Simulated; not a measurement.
# Simulated STM of Au(110)-(2x1)-S added row, part 2 of 4

Wanted: filled- and empty-state images of Au(110)-(2x1)-S added row.

Plane-wave DFT, PBE-D3(BJ), built-in PAW (the session's first sound run).

So far, work function, upper face (eV): step 2 (relaxation) 5.64.

## Step 3: Band densities for the images

This step: plane-wave DFT, PBE-D3(BJ), built-in PAW; Tersoff-Hamann images.

In the Tersoff-Hamann model the current follows the density of the states between the Fermi level and the bias, at the tip's place. That density is a faint tail, so the mesh is dense, empty bands are added and converged tightly, and narrow windows give the spectrum.

Input file input.yaml:

```yaml
crystal:
  lattice:
    - [4.08, 0.0, 0.0]
    - [0.0, 5.7699913345, 0.0]
    - [0.0, 0.0, 23.6699913345]
  atoms:
    - { symbol: Au, position: [0.0, 0.0, 0.359104483] }
    - { symbol: Au, position: [0.0, 0.5, 0.359104483] }
    - { symbol: Au, position: [0.5, 0.25, 0.4200465346] }
    - { symbol: Au, position: [0.5, 0.75, 0.4200465346] }
    - { symbol: Au, position: [0.0, 0.0, 0.4817789607] }
    - { symbol: Au, position: [0.0, 0.5, 0.4874792919] }
    - { symbol: Au, position: [0.5, 0.2557383039, 0.5452049607] }
    - { symbol: Au, position: [0.5, 0.7442616961, 0.5452049607] }
    - { symbol: Au, position: [0.0, 0.0, 0.6033624197] }
    - { symbol: S, position: [0.5, 0.0, 0.6500137328] }
kpoints:
  mp_grid: { grid: [14, 10, 1] }
hamiltonian:
  xc: pbe
  dispersion: d3bj
scf:
  occupations: { method: fermi_dirac, width: 0.05 }
  convergence: { dr2_threshold: 1.0e-09 }
  n_extra_bands: 22
efield:
  axis: 3
  dipole_correction: true
  ramp_position: 0.97
  ramp_width: 0.06
output:
  band_densities:
    - { e_range: [-0.3, 0] }
    - { e_range: [-1.0, 0] }
    - { e_range: [-2.0, 0] }
    - { e_range: [0, 0.3] }
    - { e_range: [0, 1.0] }
    - { e_range: [0, 2.0] }
    - { e_range: [-2.0, -1.8] }
    - { e_range: [-1.8, -1.6] }
    - { e_range: [-1.6, -1.4] }
    - { e_range: [-1.4, -1.2] }
    - { e_range: [-1.2, -1.0] }
    - { e_range: [-1.0, -0.8] }
    - { e_range: [-0.8, -0.6] }
    - { e_range: [-0.6, -0.4] }
    - { e_range: [-0.4, -0.2] }
    - { e_range: [-0.2, 0.0] }
    - { e_range: [0.0, 0.2] }
    - { e_range: [0.2, 0.4] }
    - { e_range: [0.4, 0.6] }
    - { e_range: [0.6, 0.8] }
    - { e_range: [0.8, 1.0] }
    - { e_range: [1.0, 1.2] }
    - { e_range: [1.2, 1.4] }
    - { e_range: [1.4, 1.6] }
    - { e_range: [1.6, 1.8] }
    - { e_range: [1.8, 2.0] }
  band_residual_tolerance: 0.0001
  dos: { projected: true, e_range: [-5, 4] }
  write_potential: true
  write_density: true
  volumetric_format: npy
```

The run is started by

```console
> dft run input.yaml --threads 4 --pin off --max-ram 6144MiB --backend cpu --events-out ev --progress --plain --runs-dir out
```

Numbers of over 12 decimals in the logs are rounded to 6 here.

What it wrote:

```text
[...]
Crystal: 10 atoms, lattice volume = 557.229 Å³
Basis set: ecut = 420 eV, 10881 PW (Γ)
Bands: 111, of which v1, the nominal top of the filled ones, is band 89 counted from 1 (88 counted from 0)
Symmetry: 4 space group operations
[...]
k-points: 48 of 140
[...]
SCF iter   1: F=—  HF=-119247.688299 eV  |F-HF|=—  |Δ(HF+E_count)|=         —  Δρ=2.69e-3  dr2=6.09e-1  ethr=1.77e-3  p=-0.138 e·Å  D=-4.47e-2 V/Å  ΔV_dip=1.06 eV  dr2_dipole=2.48e-1  V_vac-E_F(+/−)=5.64/4.58 eV  ⟨swp⟩=8.3  Hψ=24498  notcnv=0  defer=368
[...]
SCF iter  10: F=-119247.663907 eV  HF=-119247.663907 eV  |F-HF|=3.20e-10  |Δ(HF+E_count)|=   8.27e-9  Δρ=2.17e-7  dr2=2.94e-10  ethr=1.00e-12  p=-0.087 e·Å  D=-2.82e-2 V/Å  ΔV_dip=0.67 eV  dr2_dipole=5.95e-14  V_vac-E_F(+/−)=5.64/4.97 eV  ⟨swp⟩=23.5  Hψ=27453  notcnv=0
SCF 1 converged in 10 iterations: F = -119247.663907 eV  dr2 = 2.94e-10
[...]
SCF converged after 10 iterations
Free energy (F): -119247.663907 eV
[...]
Internal energy: -119247.636852 eV  (E = F + TS)
E sigma→0 (E₀):  -119247.650380 eV
Entropy (-TS):   -0.027056 eV (-2.706 meV/atom)
Fermi energy:    2.161768 eV
Dipole field:    D = -0.028250 V/Å  (p = -0.086993 e·Å, saw-weighted, corrected)
Work function:   Φ+ = 5.6387 eV   Φ− = 4.9701 eV
[...]
--- Band table (eV; the first three rows and the last of 48) ---
  k-point 0: bands = [... 85 lower, 1.0108, 2.2256, 2.2377, 2.4240, 2.7388, 3.4888, 3.5047, 4.6242, ... 18 higher]
  k-point 1: bands = [... 85 lower, 0.9917, 1.6109, 2.2481, 2.2915, 2.7809, 3.4899, 4.3055, 4.6834, ... 18 higher]
  k-point 2: bands = [... 85 lower, 0.8267, 0.9845, 1.7361, 2.4043, 2.7845, 4.3112, 4.4584, 4.8078, ... 18 higher]
  k-point 47: bands = [... 85 lower, 1.0524, 1.0623, 1.7200, 1.7407, 2.5234, 2.5915, 2.9470, 3.7139, ... 18 higher]
--- Band densities, each state counted as filled ---
  window                                       electrons  max residual (eV)  cut levels
  e_range: [-0.3, 0]                            1.000000             4.4e-6           0
  e_range: [-1, 0]                              4.271429             4.4e-6           0
  e_range: [-2, 0]                             14.971429             4.4e-6           0
  e_range: [0, 0.3]                             0.928571             2.7e-5           0
  e_range: [0, 1]                               3.314286             5.0e-5           0
  e_range: [0, 2]                               6.485714             5.0e-5           0
  e_range: [-2, -1.8]                           3.700000             1.8e-6           0
  e_range: [-1.8, -1.6]                         3.900000             1.5e-6           0
  e_range: [-1.6, -1.4]                         0.857143             1.8e-6           0
  e_range: [-1.4, -1.2]                         1.128571             1.5e-6           0
  e_range: [-1.2, -1]                           1.114286             2.8e-6           0
  e_range: [-1, -0.8]                           0.771429             1.3e-6           0
  e_range: [-0.8, -0.6]                         0.785714             2.7e-6           0
  e_range: [-0.6, -0.4]                         1.214286             2.7e-6           0
  e_range: [-0.4, -0.2]                         0.900000             1.8e-6           0
  e_range: [-0.2, 0]                            0.600000             4.4e-6           0
  e_range: [0, 0.2]                             0.685714             2.7e-5           0
  e_range: [0.2, 0.4]                           0.542857             2.6e-5           0
  e_range: [0.4, 0.6]                           0.528571             5.0e-5           0
  e_range: [0.6, 0.8]                           0.785714             4.8e-5           0
  e_range: [0.8, 1]                             0.771429             3.0e-5           0
  e_range: [1, 1.2]                             0.557143             3.2e-5           0
  e_range: [1.2, 1.4]                           0.571429             3.0e-5           0
  e_range: [1.4, 1.6]                           0.842857             2.7e-5           0
  e_range: [1.6, 1.8]                           0.571429             2.6e-5           0
  e_range: [1.8, 2]                             0.628571             2.7e-5           0
```

Run time: 63 s. Hardware: 4 threads of Intel Xeon 6975P-C (Granite Rapids), shared host; peak memory 3.4 GiB.

This step gave:

```yaml
energy_at_zero_smearing: -119247.6504 eV
work_function_upper_face: 5.639 eV
work_function_lower_face: 4.970 eV
dipole_along_the_normal: -0.08699 e·Å
decay_constant_at_minus_0p3_v: 1.360 Å⁻¹
decay_constant_at_minus_1_v: 1.420 Å⁻¹
decay_constant_at_minus_2_v: 1.452 Å⁻¹
decay_constant_at_plus_0p3_v: 1.338 Å⁻¹
decay_constant_at_plus_1_v: 1.212 Å⁻¹
decay_constant_at_plus_2_v: 1.155 Å⁻¹
step_between_the_vacuum_levels: 0.6687 eV
```

Tip height over the top atom over a1 and a2. Constant current at the density 7.936e-07 e/Å^3, sample bias +0.3 V.

Values in Å, 12 rows by 16 columns, each cell a mean:
```
3.49 3.53 3.60 3.67 3.72 3.77 3.79 3.81 3.81 3.80 3.78 3.75 3.70 3.64 3.57 3.51
3.41 3.45 3.52 3.59 3.65 3.69 3.72 3.74 3.74 3.73 3.71 3.67 3.62 3.56 3.49 3.43
3.27 3.31 3.38 3.46 3.52 3.57 3.60 3.61 3.62 3.61 3.58 3.55 3.49 3.42 3.35 3.29
3.03 3.08 3.15 3.24 3.31 3.36 3.39 3.41 3.42 3.41 3.38 3.34 3.28 3.20 3.12 3.05
2.75 2.80 2.90 2.99 3.08 3.14 3.18 3.20 3.21 3.19 3.16 3.11 3.04 2.95 2.85 2.77
2.52 2.58 2.70 2.81 2.91 2.98 3.03 3.06 3.06 3.05 3.01 2.95 2.87 2.76 2.64 2.54
2.64 2.70 2.80 2.91 2.99 3.06 3.11 3.13 3.14 3.12 3.09 3.03 2.96 2.86 2.75 2.66
2.93 2.98 3.06 3.15 3.22 3.28 3.31 3.33 3.34 3.33 3.30 3.25 3.19 3.11 3.02 2.95
3.17 3.22 3.29 3.37 3.43 3.48 3.51 3.53 3.54 3.53 3.50 3.46 3.40 3.33 3.26 3.19
3.37 3.41 3.48 3.55 3.61 3.65 3.68 3.70 3.70 3.69 3.67 3.63 3.58 3.52 3.44 3.38
3.47 3.51 3.58 3.64 3.70 3.74 3.77 3.79 3.79 3.78 3.76 3.73 3.68 3.61 3.54 3.49
3.51 3.55 3.62 3.69 3.74 3.78 3.81 3.83 3.83 3.82 3.80 3.77 3.72 3.66 3.59 3.53
```
Columns: a1 from 0 to 0.967; rows upwards: a2 from 0 to 0.95.

Tip height over the top atom over a1 and a2. Constant current at the density 1.162e-05 e/Å^3, sample bias +1 V.

Ten even steps from '0' (2.12 Å) to '9' (3.89 Å):
```
888888899999999999999999888888
778888889999999999999998888887
777778888899999999999888887777
667777788888888888888888777776
666666777778888888887777766666
555556666677777777777666665555
334444555566666666666555544443
222233344445555555554444333222
001112223333444444433332221110
000011222333333333333322211000
001112223333444444433332221110
222233344445555555554444333222
334444555566666666666555544443
555556666677777777777666665555
666666777778888888887777766666
667777788888888888888888777776
777778888899999999999888887777
778888889999999999999998888887
888888899999999999999999888888
888888999999999999999999988888
```
Columns: a1 from 0 to 0.967; rows upwards: a2 from 0 to 0.95.

Tip height over the top atom over a1 and a2. Constant current at the density 1.901e-06 e/Å^3, sample bias -0.3 V.

Ten even steps from '0' (2.55 Å) to '9' (3.85 Å):
```
777888889999999999999998888877
777778888999999999999988887777
677777888888999999988888877777
666667777888888888888877776666
555566667777777777777776666555
444455556666666666666665555444
333334444555555555555544443333
111222333344444444444333322211
000011122223333333332222111000
000001111222222222222211110000
000011122223333333332222111000
111222333344444444444333322211
333334444555555555555544443333
444455556666666666666665555444
555566667777777777777776666555
666667777888888888888877776666
677777888888999999988888877777
777778888999999999999988887777
777888889999999999999998888877
777888899999999999999999888877
```
Columns: a1 from 0 to 0.967; rows upwards: a2 from 0 to 0.95.

Tip height over the top atom over a1 and a2. Constant current at the density 6.321e-06 e/Å^3, sample bias -1 V.

Ten even steps from '0' (2.54 Å) to '9' (3.83 Å):
```
677778888999999999999988887777
666777888999999999999988877766
666677788899999999999888777666
556667778888899999888887776665
555566677788888888888777666555
444455666777777777777766655444
233344555666666666666655544333
112233344555555555555544333221
000112233444445554444433221100
000012223344444444444332221000
000112233444445554444433221100
112233344555555555555544333221
233344555666666666666655544333
444455666777777777777766655444
555566677788888888888777666555
556667778888899999888887776665
666677788899999999999888777666
666777888999999999999988877766
677778888999999999999988887777
777778889999999999999998887777
```
Columns: a1 from 0 to 0.967; rows upwards: a2 from 0 to 0.95.

Density over a1 and a2. Constant height 3.5 Å over the top atom, sample bias -2 V.

Ten even steps from '0' (0.15 × 1e-5 e/Å³) to '9' (3.12 × 1e-5 e/Å³):
```
222233455678899999887655433222
112223445667888888876654432221
111222344556677777665544322211
111122233445556665554433222111
011111222333444444433322211111
000011112222233333222221111000
000000011111122222111111000000
000000000011111111111000000000
000000000000000000000000000000
000000000000000000000000000000
000000000000000000000000000000
000000000011111111111000000000
000000011111122222111111000000
000011112222233333222221111000
011111222333444444433322211111
111122233445556665554433222111
111222344556677777665544322211
112223445667888888876654432221
222233455678899999887655433222
222233456678999999987665433222
```
Columns: a1 from 0 to 0.967; rows upwards: a2 from 0 to 0.95.

Table of local density of states 4 A over the top atom by energy, zero at the Fermi level; values in e/(Å³ eV):

```
energy (eV)  mean over the cell  over S (atom 10)  over Au (atom 9)
      -1.90              4.6e-7            1.8e-6            1.6e-7
      -1.70              4.6e-7            1.6e-6            2.7e-7
      -1.50              4.5e-7            1.3e-6            3.0e-7
      -1.30              1.4e-6            4.3e-6            6.8e-7
      -1.10              1.5e-6            4.2e-6            1.5e-6
      -0.90              1.1e-6            2.9e-6            1.0e-6
      -0.70              8.4e-7            1.6e-6            5.4e-7
      -0.50              2.5e-6            6.5e-6            2.4e-6
      -0.30              2.2e-6            5.2e-6            2.6e-6
      -0.10              9.7e-7            2.3e-6            9.5e-7
       0.10              8.1e-7            1.9e-6            9.5e-7
       0.30              7.2e-7            1.7e-6            7.8e-7
       0.50              1.0e-6            2.8e-6            8.3e-7
       0.70              1.0e-5            2.5e-5            1.3e-5
       0.90              4.6e-6            1.2e-5            6.0e-6
       1.10              3.2e-6            8.6e-6            3.5e-6
       1.30              5.8e-6            1.5e-5            7.7e-6
       1.50              8.3e-6            2.1e-5            1.1e-5
       1.70              3.1e-6            8.0e-6            3.8e-6
       1.90              1.1e-5            2.1e-5            1.4e-5
```

States from 0 to 2 eV. Planar mean of the window's density against height over the top atom:

```
height over the top atom (Å)  planar mean of the window's density (e/Å³)
                        1.50                                     0.00303
                        1.75                                     0.00172
                        2.00                                      9.7e-4
                        2.25                                      5.5e-4
                        2.50                                      3.1e-4
                        2.75                                      1.7e-4
                        3.00                                      9.8e-5
                        3.25                                      5.5e-5
                        3.50                                      3.1e-5
                        3.75                                      1.7e-5
                        4.00                                      9.7e-6
                        4.25                                      5.4e-6
                        4.50                                      3.1e-6
                        4.75                                      1.7e-6
                        5.00                                      9.7e-7
                        5.25                                      5.5e-7
                        5.50                                      3.1e-7
                        5.75                                      1.8e-7
                        6.00                                      1.0e-7
                        6.25                                      5.9e-8
                        6.50                                      3.5e-8
                        6.75                                      2.1e-8
```

Projected DOS per atom over height of the atomic layer and energy from the Fermi level. Layers: Au2 Au2 Au2 Au2 Au S from below.

Values in states/eV, 22 rows by 6 columns, each cell a mean:
```
0.20 0.22 0.23 0.24 0.23 0.19
0.10 0.16 0.22 0.22 0.22 0.19
0.10 0.12 0.14 0.12 0.23 0.18
0.15 0.18 0.21 0.19 0.24 0.21
0.17 0.16 0.17 0.19 0.14 0.19
0.24 0.22 0.18 0.25 0.14 0.27
0.28 0.21 0.23 0.23 0.14 0.30
0.31 0.30 0.17 0.29 0.14 0.46
0.25 0.28 0.16 0.23 0.14 0.35
0.27 0.25 0.25 0.25 0.33 0.65
0.26 0.25 0.26 0.24 0.45 1.34
0.35 0.27 0.35 0.31 0.55 1.40
0.48 0.30 0.50 0.37 0.58 1.12
1.26 1.09 1.07 0.81 0.49 0.56
3.23 2.44 2.15 1.64 0.70 0.45
3.88 2.20 1.99 2.76 0.93 0.48
2.74 1.87 1.90 2.67 1.39 0.68
3.09 1.87 2.09 2.65 2.52 0.65
2.27 1.49 2.08 1.85 3.23 0.50
2.68 2.38 2.20 2.51 2.25 0.52
2.11 2.45 2.11 2.47 2.00 0.54
1.64 2.70 1.71 1.96 2.44 0.52
```
Columns: height of the atomic layer (Å) from 8.5 to 15.4 (not evenly spaced); rows upwards: energy from the Fermi level (eV) from -4.97 to 3.92.

Band density in the cb plane at fractional x = 0.500, with atoms of Au and S within 0.2 Å of it.

Ten steps, logarithmic in the rise over the least value, from '0' (0.00 × 1e-2 Å⁻³) to '9' (3.20 × 1e-2 Å⁻³), each cell a mean:
```
23455555555433322332589989864210000000000000
23445556665443234563468999753100000000000000
12345567887444468885356777542100000000000000
12234557997445569975334554321000000000000000
11234456877545679876432222210000000000000000
01223445555445677566431111000000000000000000
01122333333334455555421000000000000000000000
01122333333333445555421000000000000000000000
01123334444444565555421000000000000000000000
01223456766545678766432111100000000000000000
11234557997445679975433343321000000000000000
12344557997444569986345666532100000000000000
22345556776443356775368898653100000000000000
23445555555443222442479999864210000000000000
23455555554433333322589869864210000000000000
```
Columns run along c (16.0 Å, from fractional 0.29 to 0.96 of the cell), rows up along b (5.8 Å). Atoms in or near the plane, at fractional coordinates: Au at (0.42, 0.25), Au at (0.42, 0.75), Au at (0.55, 0.26), Au at (0.55, 0.74), S at (0.65, 0.00).

Band density in the cb plane at fractional x = 0.500, with atoms of Au and S within 0.2 Å of it.

Ten even steps from '0' (0.00 Å⁻³) to '9' (0.32 Å⁻³), each cell a mean:
```
00000000000000000000014665200000000000000000
00000000110000000100015996200000000000000000
00000001221000012220002443100000000000000000
00000001231000013431000111000000000000000000
00000000121000013210000000000000000000000000
00000000010000001100000000000000000000000000
00000000000000000000000000000000000000000000
00000000000000000000000000000000000000000000
00000000000000000000000000000000000000000000
00000000111000012210000000000000000000000000
00000000221000023320000000000000000000000000
00000001221000013330001221000000000000000000
00000001110000001110013674200000000000000000
00000000000000000000015996200000000000000000
00000000000000000000013113200000000000000000
```
Columns run along c (16.0 Å, from fractional 0.29 to 0.96 of the cell), rows up along b (5.8 Å). Atoms in or near the plane, at fractional coordinates: Au at (0.42, 0.25), Au at (0.42, 0.75), Au at (0.55, 0.26), Au at (0.55, 0.74), S at (0.65, 0.00).

Band density in the cb plane at fractional x = 0.500, with atoms of Au and S within 0.2 Å of it.

Values in Å⁻³, 8 rows by 16 columns, each cell a mean:
```
0.00 0.01 0.05 0.11 0.01 0.03 0.08 0.05 0.31 0.22 0.01 0.00 0.00 0.00 0.00 0.00
0.00 0.01 0.16 0.43 0.03 0.12 0.38 0.04 0.13 0.08 0.01 0.00 0.00 0.00 0.00 0.00
0.00 0.01 0.11 0.39 0.03 0.14 0.32 0.03 0.01 0.01 0.00 0.00 0.00 0.00 0.00 0.00
0.00 0.01 0.02 0.05 0.01 0.03 0.06 0.01 0.00 0.00 0.00 0.00 0.00 0.00 0.00 0.00
0.00 0.01 0.04 0.11 0.02 0.05 0.12 0.01 0.00 0.00 0.00 0.00 0.00 0.00 0.00 0.00
0.00 0.01 0.13 0.46 0.04 0.16 0.37 0.03 0.03 0.02 0.00 0.00 0.00 0.00 0.00 0.00
0.00 0.01 0.14 0.36 0.03 0.09 0.31 0.04 0.21 0.12 0.01 0.00 0.00 0.00 0.00 0.00
0.00 0.01 0.03 0.05 0.01 0.02 0.04 0.05 0.24 0.22 0.02 0.00 0.00 0.00 0.00 0.00
```
Columns run along c (16.0 Å, from fractional 0.29 to 0.96 of the cell), rows up along b (5.8 Å). Atoms in or near the plane, at fractional coordinates: Au at (0.42, 0.25), Au at (0.42, 0.75), Au at (0.55, 0.26), Au at (0.55, 0.74), S at (0.65, 0.00).

By hand: a state at energy E under a flat barrier decays with κ = 0.512 √(barrier in eV) Å⁻¹. For the window at +0.3 V the mean barrier is 5.64 − (+0.15) = 5.49 eV, so κ = 1.20 Å⁻¹ for states at the zone centre; the fit gives 1.34 Å⁻¹. It is larger, as for states with momentum along the surface, which decay faster.

Over the biases and setpoints the corrugation runs from 1.3 to 1.8 Å.

(Part 2 of 4 ends here.)

[Logs are printed without paths, hosts, clocks, repeated set-up lines and the standing remarks that a program may print on its own settings, such as how far it seeks lower states.]

[Hosts, paths, dates, database ids (printed as entryN), source tags and the programs' standing remarks are cut or masked in the printed files.]
